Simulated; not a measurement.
## Simulated STM of V monolayer on Al(100), started antiferromagnetic: cost of one run

Plane-wave DFT, LDA, built-in PAW; Tersoff-Hamann images, but for the change named below. The cell holds 10 atoms.

The input, input.yaml:

```yaml
crystal:
  lattice:
    - [4.05, 0.0, 0.0]
    - [0.0, 4.05, 0.0]
    - [0.0, 0.0, 25.1]
  atoms:
    - { symbol: Al, position: [0.0, 0.0, 0.3386454183] }
    - { symbol: Al, position: [0.5, 0.5, 0.3386454183] }
    - { symbol: Al, position: [0.0, 0.5, 0.4193227092] }
    - { symbol: Al, position: [0.5, 0.0, 0.4193227092] }
    - { symbol: Al, position: [0.0, 0.0, 0.5027102873] }
    - { symbol: Al, position: [0.5, 0.5, 0.5027102765] }
    - { symbol: Al, position: [0.0, 0.5, 0.5868543697] }
    - { symbol: Al, position: [0.5, 0.0, 0.5868543697] }
    - { symbol: V, position: [0.0, 0.0, 0.6585953503], spin: 3.0 }
    - { symbol: V, position: [0.5, 0.5, 0.6585952539], spin: -3.0 }
magnetization:
  spin_polarized: true
kpoints:
  mp_grid: { grid: [16, 16, 1] }
hamiltonian:
  xc: lda
scf:
  occupations: { method: fermi_dirac, width: 0.05 }
  convergence: { dr2_threshold: 1.0e-09 }
  n_extra_bands: 22
efield:
  axis: 3
  dipole_correction: true
  ramp_position: 0.97
  ramp_width: 0.06
output:
  band_densities: [{ e_range: [-0.7, 0] }, { e_range: [0, 0.7] }]
  write_potential: true
  write_density: true
  volumetric_format: npy
```

On the command line:

```bash
$ dft run input.yaml --threads 4 --pin off --max-ram 6144MiB --backend cpu --events-out ev --progress --plain --runs-dir out
```

The cutoff in use is 420 eV. For reference, a run of the same kind (10 atoms, 45 k-points, 47 bands, 17,341 plane waves and two spins; 14 SCF cycles) took 3 min and 4.3 GiB on the same hardware.

What time and memory should one allow on 4 threads of Arm Neoverse V1, shared host?

A cutoff of 420 eV is a sphere of radius 10.5 Å⁻¹, so a cell of 412 Å³ holds about V·G³/6π² = 8,046 plane waves. Symmetry cuts the 16×16×1 mesh from 256 to 45 points. The run has 45 k-points, 47 bands, 8,099 plane waves and two spins. Taking the work of a cycle as k-points × spins × bands × plane waves, that is 0.47 times the reference, or 84 s at the reference's 14 cycles. The run needed as many. One copy of the wavefunctions takes 0.51 GiB at 16 bytes a coefficient, against 1.1 GiB in the reference; grids, projectors and work arrays come on top. Measured: about 100 s, with a peak of 2.1 GiB. The estimate holds within 25 %.

[Logs are printed without paths, hosts, clocks, repeated set-up lines and the standing remarks that a program may print on its own settings, such as how far it seeks lower states.]

[Hosts, paths, dates, database ids (printed as entryN), source tags and the programs' standing remarks are cut or masked in the printed files.]
